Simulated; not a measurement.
# Calculated records

### In2Se (model cell, started as cuprite): relaxing the cell for a phonon run

Symmetry: Pn-3m, No. 224, cubic system. The conventional cell has a = 6.628 Å, b = 6.628 Å, c = 6.628 Å, α = 90.00°, β = 90.00°, γ = 90.00°. Nearest to Se lie 4 In at 2.87 Å. Nearest to In lie 2 Se at 2.87 Å. Farther neighbours and most contacts between anions are not listed.

```
method                                       : DFT PBEsol, scalar-relativistic, plane waves, PAW
program                                      : unnamed code
settings of one run                          : cutoff 420 eV, 6×6×6 k-mesh, Methfessel-Paxton occupations, smearing width 0.2 eV
cost                                         : 3 runs, 18 s in all on 8 threads of Arm Neoverse V2, shared host (the runs of this entry)
notes                                        : The structure was built from a prototype and need not be the compound’s stable phase. The starting cell was built on a prototype and not taken from a measurement, so the phase need not exist.
space group after relaxation (within 0.01 Å) : Pn-3m
lattice constant a                           : 6.628 Å
lattice constant b                           : 6.628 Å
lattice constant c                           : 6.628 Å
volume per atom                              : 48.5 Å³
```

The forces vanish by symmetry and the pressure is 0.000 GPa, within the tolerances set. The cell now holds 48.54 Å³/atom. The relaxation keeps the symmetry of its start, so it says nothing on stability against lower symmetry.

[Logs are printed without paths, hosts, clocks, repeated set-up lines and the standing remarks that a program may print on its own settings, such as how far it seeks lower states.]

[Hosts, paths, dates, database ids (printed as entryN), source tags and the programs' standing remarks are cut or masked in the printed files.]
